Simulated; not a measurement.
**(SrO)1(KF)3 [001] superlattice, started as rocksalt type: phonon inputs changed**

Which inputs matter for the phonons of (SrO)1(KF)3 [001] superlattice, started as rocksalt type, and which break the run?

Calculated with an electronic-structure code; DFT PBE, scalar-relativistic, plane waves, PAW.

The structure was built from a prototype and need not be the compound's stable phase.

### 1. The structure

The structure is tetragonal, space group P4/mmm (No. 123). The conventional cell has a = 3.734 Å, b = 3.734 Å, c = 10.883 Å, α = 90.00°, β = 90.00°, γ = 90.00°. F has 1 Sr at 2.61 Å and 5 K at 2.64 to 2.83 Å nearest. Nearest to F lie 6 K at 2.64 to 2.75 Å. Nearest to K lie 5 F at 2.64 to 2.75 Å and 1 O at 2.69 Å. Nearest to K lie 6 F at 2.64 to 2.83 Å. Nearest to O lie 4 Sr at 2.64 Å and 2 K at 2.69 Å. Nearest to Sr lie 2 F at 2.61 Å and 4 O at 2.64 Å. Farther neighbours and most contacts between anions are not listed.

### 2. Linear response at the zone centre

The cell comes from relaxations at this level that are not shown. The zone centre is the only wavevector solved here; it holds the modes that light can see, as far as symmetry allows. The response to a homogeneous field gives the Born charges and the dielectric tensor, and its change with displacement the Raman tensors.

The input, input.yaml:

```yaml
crystal:
  lattice:
    - [2.6401977037, 2.6401977037, 0.0]
    - [-2.6401977037, 2.6401977037, 0.0]
    - [0.0, 0.0, 10.8834815111]
  atoms:
    - { symbol: F, position: [0.0, 0.0, 0.2396754653] }
    - { symbol: F, position: [0.5, 0.5, 0.5] }
    - { symbol: F, position: [0.0, 0.0, 0.7603245347] }
    - { symbol: K, position: [0.5, 0.5, 0.2473101104] }
    - { symbol: K, position: [0.0, 0.0, 0.5] }
    - { symbol: K, position: [0.5, 0.5, 0.7526898896] }
    - { symbol: O, position: [0.5, 0.5, 0.0] }
    - { symbol: Sr, position: [0.0, 0.0, 0.0] }
kpoints:
  mp_grid: { grid: [8, 8, 2] }
hamiltonian:
  xc: pbe
scf:
  occupations: { method: fixed }
output:
  eigenvalues: true
phonons:
  method: dfpt
  dielectric: true
  rigid_motions: translations
  raman: true
```

Command:

```console
$ dft run input.yaml --threads 8 --pin off --max-ram 14336MiB --backend cpu --events-out ev --progress --plain --runs-dir out
```

Numbers of over 12 decimals in the logs are rounded to 6 here.

The log of the run:

```text
Engine: dft, x86_64-unknown-linux-gnu
Pseudopotentials: kind: paw
Pseudopotential: F, paw, valence charge 7, recommended cutoff 420 eV (normal), F.paw
Pseudopotential: K, paw, valence charge 9, recommended cutoff 420 eV (normal), K.paw
Pseudopotential: O, paw, valence charge 6, recommended cutoff 420 eV (normal), O.paw
Pseudopotential: Sr, paw, valence charge 10, recommended cutoff 420 eV (normal), Sr.paw
Functional definition: PBE
  parameter kappa = 0.804
  parameter beta = 0.066725
  exchange = pbe_x(kappa = kappa, mu = beta*pi^2/3)
  correlation = pbe_c(beta = beta)
Crystal: 8 atoms, lattice volume = 151.730 Å³
Basis set: ecut = 420 eV, 2933 PW (Γ), exchange–correlation on 50×50×150 points (8 copies of the dense FFT grid, shifted against one another)
Bands: 40, of which v1, the nominal top of the filled ones, is band 32 counted from 1 (31 counted from 0)
Symmetry: 16 space group operations
k-points: 42 of 128 (irreducible under 2 space group operations, time reversal used)
Non-local potential: F, projectors of the file, l = 0: 2, l = 1: 2, l = 2: 1
Non-local potential: K, projectors of the file, l = 0: 3, l = 1: 2, l = 2: 2
Non-local potential: O, projectors of the file, l = 0: 2, l = 1: 2, l = 2: 1
Non-local potential: Sr, projectors of the file, l = 0: 3, l = 1: 2, l = 2: 2
PAW form: soft (Blöchl's): semilocal exchange-correlation on the pseudo side does not see the compensation charge
PAW one-centre angular grid: F, 110 points (default); XC on 64 Gauss nodes
PAW one-centre angular grid: K, 110 points (default); XC on 64 Gauss nodes
PAW one-centre angular grid: O, 110 points (default); XC on 64 Gauss nodes
PAW one-centre angular grid: Sr, 110 points (default); XC on 64 Gauss nodes
Initial density: superposition of atomic densities (neutral atoms: chi_scale 0, normalization atom), corrected by the library's trained network
Initial wavefunctions: pseudopotential atomic-orbital guess
Functional: x = pbe(κ = 0.804, μ = 0.219515), c = pbe(β = 0.066725)
SCF iter   1: F=—  HF=-11160.637804 eV  |F-HF|=—  |Δ(HF+E_count)|=         —  Δρ=9.23e-4  dr2=3.10e-3  ethr=1.77e-3  ⟨swp⟩=5.4  Hψ=6832  notcnv=0  defer=176
preconditioner: auto → Resta (q_TF=auto, 2.363 Å⁻¹)  ε∞=3.0  [insulator: Δε(μ)=2.907 eV  Ē_g=15.794 eV  n_scr=28 (ndim 8)  ℏωp=22.6 eV  f_vac=0.089  ε∞_Penn≈3.0]
SCF iter   2: F=—  HF=-11160.638158 eV  |F-HF|=—  |Δ(HF+E_count)|=   3.54e-4  Δρ=7.33e-4  dr2=1.33e-3  ethr=4.85e-6  ⟨swp⟩=3.0  Hψ=3723  notcnv=0  defer=252
SCF iter   3: F=—  HF=-11160.638056 eV  |F-HF|=—  |Δ(HF+E_count)|=   1.02e-4  Δρ=3.53e-4  dr2=5.64e-4  ethr=2.08e-6  ⟨swp⟩=2.6  Hψ=2619  notcnv=0  defer=252
SCF iter   4: F=—  HF=-11160.637935 eV  |F-HF|=—  |Δ(HF+E_count)|=   1.21e-4  Δρ=2.72e-4  dr2=7.44e-5  ethr=8.81e-7  ⟨swp⟩=2.8  Hψ=2726  notcnv=0  defer=252
SCF iter   5: F=—  HF=-11160.637922 eV  |F-HF|=—  |Δ(HF+E_count)|=   1.33e-5  Δρ=8.10e-5  dr2=8.89e-6  ethr=1.16e-7  ⟨swp⟩=2.0  Hψ=2668  notcnv=0  defer=238
SCF iter   6: F=—  HF=-11160.637924 eV  |F-HF|=—  |Δ(HF+E_count)|=   2.24e-6  Δρ=2.78e-5  dr2=1.27e-6  ethr=1.39e-8  ⟨swp⟩=2.0  Hψ=2920  notcnv=0  defer=190
SCF iter   7: F=—  HF=-11160.637924 eV  |F-HF|=—  |Δ(HF+E_count)|=   5.06e-7  Δρ=1.08e-5  dr2=1.97e-7  ethr=1.98e-9  ⟨swp⟩=2.0  Hψ=2187  notcnv=0  defer=145
SCF iter   8: F=—  HF=-11160.637924 eV  |F-HF|=—  |Δ(HF+E_count)|=   2.89e-8  Δρ=7.92e-6  dr2=6.34e-8  ethr=3.08e-10  ⟨swp⟩=2.0  Hψ=2752  notcnv=0  defer=145
SCF iter   9: F=—  HF=-11160.637924 eV  |F-HF|=—  |Δ(HF+E_count)|=   1.02e-8  Δρ=8.97e-7  dr2=1.71e-9  ethr=9.91e-11  ⟨swp⟩=2.0  Hψ=2656  notcnv=0  defer=145
SCF iter  10: F=-11160.637924 eV  HF=-11160.637924 eV  |F-HF|=7.28e-12  |Δ(HF+E_count)|=  8.77e-10  Δρ=1.46e-7  dr2=5.97e-11  ethr=1.00e-12  ⟨swp⟩=15.6  Hψ=13978  notcnv=0
SCF 1 converged in 10 iterations: F = -11160.637924 eV  dr2 = 5.97e-11
  greatest PAW one-centre occupation: 0.988 electrons in one spin orbital (limit 2), on the K atom at site 5 (counted from 0), in its partial waves of l = 0
DFPT response loops at Γ: preconditioner auto → Resta (q_TF=auto, 2.363 Å⁻¹)  ε∞=4.6 (no band partly filled); β = 1.00, the filter's whole step (`scf.mixing.beta` (0.50) is not read by the response loops at its default; to damp them type it under 1.00, their step now; it binds the ground state too); Broyden in place of MSR1
── the response to a field inside a basis, on 8×8×2 k-points: an SCF that follows is theirs, and a resumed run solves both again ──
Bands: 33, of which v1, the nominal top of the filled ones, is band 32 counted from 1 (31 counted from 0)
k-points: 10 of 128
Initial density: handed on by an earlier stage of this run
Initial wavefunctions: pseudopotential atomic-orbital guess (no wavefunctions were taken with the density)
Eigensolver: Dense (10 Hₖ)
SCF iter   1: F=—  HF=-11160.503306 eV  |F-HF|=—  |Δ(HF+E_count)|=         —  Δρ=5.19e-4  dr2=1.06e-4  ethr=1.00e-1
preconditioner: auto → Resta (q_TF=auto, 2.363 Å⁻¹)  ε∞=3.4  [insulator: Δε(μ)=3.147 eV  Ē_g=14.495 eV  n_scr=28 (ndim 8)  ℏωp=22.6 eV  f_vac=0.091  ε∞_Penn≈3.4]
SCF iter   2: F=—  HF=-11160.503353 eV  |F-HF|=—  |Δ(HF+E_count)|=   4.68e-5  Δρ=2.22e-4  dr2=3.24e-5  ethr=1.66e-7
SCF iter   3: F=—  HF=-11160.503370 eV  |F-HF|=—  |Δ(HF+E_count)|=   1.74e-5  Δρ=1.21e-4  dr2=6.95e-6  ethr=5.07e-8
SCF iter   4: F=—  HF=-11160.503377 eV  |F-HF|=—  |Δ(HF+E_count)|=   6.47e-6  Δρ=3.95e-5  dr2=1.99e-6  ethr=1.09e-8
SCF iter   5: F=—  HF=-11160.503376 eV  |F-HF|=—  |Δ(HF+E_count)|=   4.04e-7  Δρ=7.32e-6  dr2=4.09e-8  ethr=3.12e-9
SCF iter   6: F=—  HF=-11160.503376 eV  |F-HF|=—  |Δ(HF+E_count)|=   6.78e-8  Δρ=1.12e-6  dr2=1.70e-9  ethr=6.38e-11
SCF iter   7: F=—  HF=-11160.503376 eV  |F-HF|=—  |Δ(HF+E_count)|=   3.97e-9  Δρ=4.66e-7  dr2=2.30e-10  ethr=2.66e-12
SCF iter   8: F=-11160.503376 eV  HF=-11160.503376 eV  |F-HF|=3.27e-11  |Δ(HF+E_count)|=  1.42e-10  Δρ=3.21e-7  dr2=9.74e-11  ethr=1.00e-12
SCF 1 converged in 8 iterations: F = -11160.503376 eV  dr2 = 9.74e-11
DFPT response loops at Γ: preconditioner auto → Resta (q_TF=auto, 2.363 Å⁻¹)  ε∞=4.4 (no band partly filled); β = 1.00, the filter's whole step (`scf.mixing.beta` (0.50) is not read by the response loops at its default; to damp them type it under 1.00, their step now; it binds the ground state too); Broyden in place of MSR1
DFPT response loops at Γ: mixed as the last ones told, above
SCF converged after 10 iterations
Free energy (F): -11160.637924 eV
Harris-Foulkes:  -11160.637924 eV  (|F-HF|=7.28e-12)
Internal energy: -11160.637924 eV  (E = F + TS)
E sigma→0 (E₀):  -11160.637924 eV
Fermi energy:    5.432119 eV
--- Per-component energies (eV) ---
[...]
2.489337    -0.000000    -0.000000
       -0.000000     2.489337     0.000000
       -0.000000     0.000000     2.280609
  ε⁰ (static dielectric tensor: ions relaxed, cell fixed):
       15.585239     0.000000     0.000000
        0.000000    15.585239    -0.000000
        0.000000    -0.000000    10.120856
  ε⁰ − ε∞ (ionic part):
       13.095902     0.000000     0.000000
        0.000000    13.095902    -0.000000
        0.000000    -0.000000     7.840247
  softest optical mode at Γ: 61.72 cm⁻¹; the repairs (sum rule, projections) moved no ω² at Γ by more than (2.99 cm⁻¹)²
  Born effective charges Z* (e; rows j = field, columns β = displacement):
    site 0:
        -1.13312   -0.00000   -0.00000
        -0.00000   -1.13312    0.00000
        -0.00000   -0.00000   -1.26729
    site 1:
        -1.16050    0.00000   -0.00000
         0.00000   -1.16050   -0.00000
         0.00000   -0.00000   -1.28920
    site 2:
        -1.13312   -0.00000    0.00000
         0.00000   -1.13312    0.00000
         0.00000   -0.00000   -1.26729
    site 3:
         1.12302   -0.00000   -0.00000
        -0.00000    1.12302    0.00000
        -0.00000    0.00000    1.15993
    site 4:
         1.16370   -0.00000   -0.00000
        -0.00000    1.16370    0.00000
        -0.00000    0.00000    1.26489
    site 5:
         1.12302   -0.00000   -0.00000
        -0.00000    1.12302    0.00000
        -0.00000    0.00000    1.15993
    site 6:
        -2.52521    0.00000    0.00000
         0.00000   -2.52521   -0.00000
         0.00000   -0.00000   -1.44588
    site 7:
         2.54222   -0.00000   -0.00000
        -0.00000    2.54222    0.00000
         0.00000    0.00000    1.68492
  Z* charge neutrality: 1.265e-2 e pre-enforcement
  solved inside a basis spanned on kpoints, on 8×8×2 k-points: ε∞ is read to err by 1.3e-2, Z* by 1.4e-2 e (field_mesh: kpoints solves on kpoints); Z* is corrected for what the basis lacks
  Raman tensors (in the event stream and the table raman_tensors.tsv): an entry may err by 1.4e0 Å², one of the second-order susceptibility by 6.7e-19 pm/V (basis, points and sum rule); their sum over the sites missed zero by 2.221e-16 Å² ahead of its enforcement
  optical modes at Γ without the LO–TO term, one row a degenerate level:
      ω (cm⁻¹)  modes    IR ((D/Å)²/amu)  static Raman (Å⁴/amu)  depolarisation
         61.72      2             0.1586                 0.0000               —
         77.80      2             0.0000                 0.0798           0.750
         97.26      2             2.4201                 0.0000               —
        107.96      1             1.5338                 0.0000               —
        128.91      2            21.4757                 0.0000               —
        139.40      1             0.0000                 2.0309           0.011
        140.09      1             6.7587                 0.0000               —
        174.27      1             1.8092                 0.0000               —
        202.00      2             6.1488                 0.0000               —
        204.97      1             0.1944                 0.0000               —
        214.80      2             0.0000                 0.0733           0.750
        215.01      2             5.6734                 0.0000               —
        257.61      1             0.0000                 2.4642           0.330
        330.23      1             1.9168                 0.0000               —
  optical modes at Γ + LO–TO along q̂ = [1.0000, 0.0000, 0.0000]:
      ω (cm⁻¹)  modes    IR ((D/Å)²/amu)  static Raman (Å⁴/amu)  depolarisation
         61.72      1             0.0793                 0.0000               —
         62.18      1             0.0013                 0.0000               —
         77.80      2             0.0000                 0.0798           0.750
         97.26      1             1.2101                 0.0000               —
        100.35      1             0.0089                 0.0000               —
        107.96      1             1.5338                 0.0000               —
        128.91      1            10.7378                 0.0000               —
        139.40      1             0.0000                 2.0309           0.011
        140.09      1             6.7587                 0.0000               —
        174.27      1             1.8092                 0.0000               —
        179.67      1             0.3042                 0.0000               —
        202.00      1             3.0744                 0.0000               —
        204.97      1             0.1944                 0.0000               —
        209.60      1             0.0361                 0.0000               —
        214.80      2             0.0000                 0.0733           0.750
        215.01      1             2.8367                 0.0000               —
        257.61      1             0.0000                 2.4642           0.330
        330.23      1             1.9168                 0.0000               —
        357.86      1            17.5877                 0.0000               —
  optical modes at Γ + LO–TO along q̂ = [0.0000, 1.0000, 0.0000]:
      ω (cm⁻¹)  modes    IR ((D/Å)²/amu)  static Raman (Å⁴/amu)  depolarisation
         61.72      1             0.0793                 0.0000               —
         62.18      1             0.0013                 0.0000               —
         77.80      2             0.0000                 0.0798           0.750
         97.26      1             1.2101                 0.0000               —
        100.35      1             0.0089                 0.0000               —
        107.96      1             1.5338                 0.0000               —
        128.91      1            10.7378                 0.0000               —
        139.40      1             0.0000                 2.0309           0.011
        140.09      1             6.7587                 0.0000               —
        174.27      1             1.8092                 0.0000               —
        179.67      1             0.3042                 0.0000               —
        202.00      1             3.0744                 0.0000               —
        204.97      1             0.1944                 0.0000               —
        209.60      1             0.0361                 0.0000               —
        214.80      2             0.0000                 0.0733           0.750
        215.01      1             2.8367                 0.0000               —
        257.61      1             0.0000                 2.4642           0.330
        330.23      1             1.9168                 0.0000               —
        357.86      1            17.5877                 0.0000               —
  optical modes at Γ + LO–TO along q̂ = [0.0000, 0.0000, 1.0000]:
      ω (cm⁻¹)  modes    IR ((D/Å)²/amu)  static Raman (Å⁴/amu)  depolarisation
         61.72      2             0.1586                 0.0000               —
         77.80      2             0.0000                 0.0798           0.750
         97.26      2             2.4201                 0.0000               —
        113.33      1             0.0213                 0.0000               —
        128.91      2            21.4757                 0.0000               —
        139.40      1             0.0000                 2.0309           0.011
        166.88      1             0.0673                 0.0000               —
        202.00      2             6.1488                 0.0000               —
        203.54      1             0.0434                 0.0000               —
        214.80      2             0.0000                 0.0733           0.750
        215.01      2             5.6734                 0.0000               —
        257.61      1             0.0000                 2.4642           0.330
        265.14      1             4.5921                 0.0000               —
        368.19      1             7.4888                 0.0000               —
```

Elapsed: 2 min, on 8 threads of Intel Xeon Platinum 8559C (Emerald Rapids), shared host; peak memory 2.4 GiB.

A gap read on the k-mesh alone can miss the band edges.

Numbers from this step:

```
gap on the k-mesh                                       : 2.792 eV
volume per atom                                         : 18.97 Å³
sum-rule residual before enforcement                    : 5.29e-4 eV/Å²
miss of the charge sum rule                             : 0.01265 e
estimated error of the dielectric tensor                : 0.01333
estimated error of the Born charges                     : 0.01370 e
point group                                             : 4/mmm
highest optical mode at the zone centre (no LO-TO term) : 330.2 cm⁻¹
lowest optical zone-centre mode                         : 61.72 cm⁻¹
mean high-frequency dielectric constant                 : 2.420
largest Born charge (third of the trace)                : 2.256 e
mean static dielectric constant                         : 13.76
top of the zone-centre spectrum with the field          : 368.2 cm⁻¹
```

Without the LO-TO term. Patterns of degenerate modes are one choice out of their space. The modes at Γ (shares of kinetic energy by element, %):

```csv
mode,frequency (cm⁻¹),symmetry,F %,K %,O %,Sr %
1,0.0,acoustic,21,42,6,32
2,0.0,acoustic,21,42,6,32
3,0.0,acoustic,21,42,6,32
4,61.7,Eu,24,48,2,27
5,61.7,Eu,24,48,2,27
6,77.8,Eg,29,71,0,0
7,77.8,Eg,29,71,0,0
8,97.3,Eu,17,42,1,40
9,97.3,Eu,17,42,1,40
10,108.0,A2u,14,70,4,12
11,128.9,Eu,1,7,90,2
12,128.9,Eu,1,7,90,2
13,139.4,A1g,29,71,0,0
14,140.1,A2u,68,1,0,31
15,174.3,A2u,8,76,1,15
16,202.0,Eu,67,33,0,0
17,202.0,Eu,67,33,0,0
18,205.0,A2u,84,8,7,1
19,214.8,Eg,71,29,0,0
20,214.8,Eg,71,29,0,0
21,215.0,Eu,71,28,1,0
22,215.0,Eu,71,28,1,0
23,257.6,A1g,71,29,0,0
24,330.2,A2u,6,2,82,9
```

Displacements in mode 5 (61.7 cm⁻¹), the largest set to 1:
```
F1   0.00 -0.08  0.00
F2   0.00  1.00  0.00
F3   0.00 -0.08  0.00
K4   0.00 -0.08  0.00
K5   0.00  0.99  0.00
K6   0.00 -0.08  0.00
O7   0.00 -0.29  0.00
Sr8  0.00 -0.50  0.00
```

Displacements in mode 16 (202.0 cm⁻¹), the largest set to 1:
```
F1   0.00  0.09  0.00
F2  -0.02  1.00  0.00
F3   0.00  0.09  0.00
K4   0.00 -0.04  0.00
K5   0.01 -0.49  0.00
K6   0.00 -0.04  0.00
O7   0.00 -0.03  0.00
Sr8  0.00  0.00  0.00
```

Before it was imposed, the acoustic sum rule was missed by 5.3e-4 eV/Å² and the charge sum rule by 0.013 e. Small misses are needed for a sound result but don't prove that mesh and cutoff are converged. The lowest optical mode is real, 61.7 cm⁻¹.

[end of part 1 of 2]

[Logs are printed without paths, hosts, clocks, repeated set-up lines and the standing remarks that a program may print on its own settings, such as how far it seeks lower states.]

[Hosts, paths, dates, database ids (printed as entryN), source tags and the programs' standing remarks are cut or masked in the printed files.]
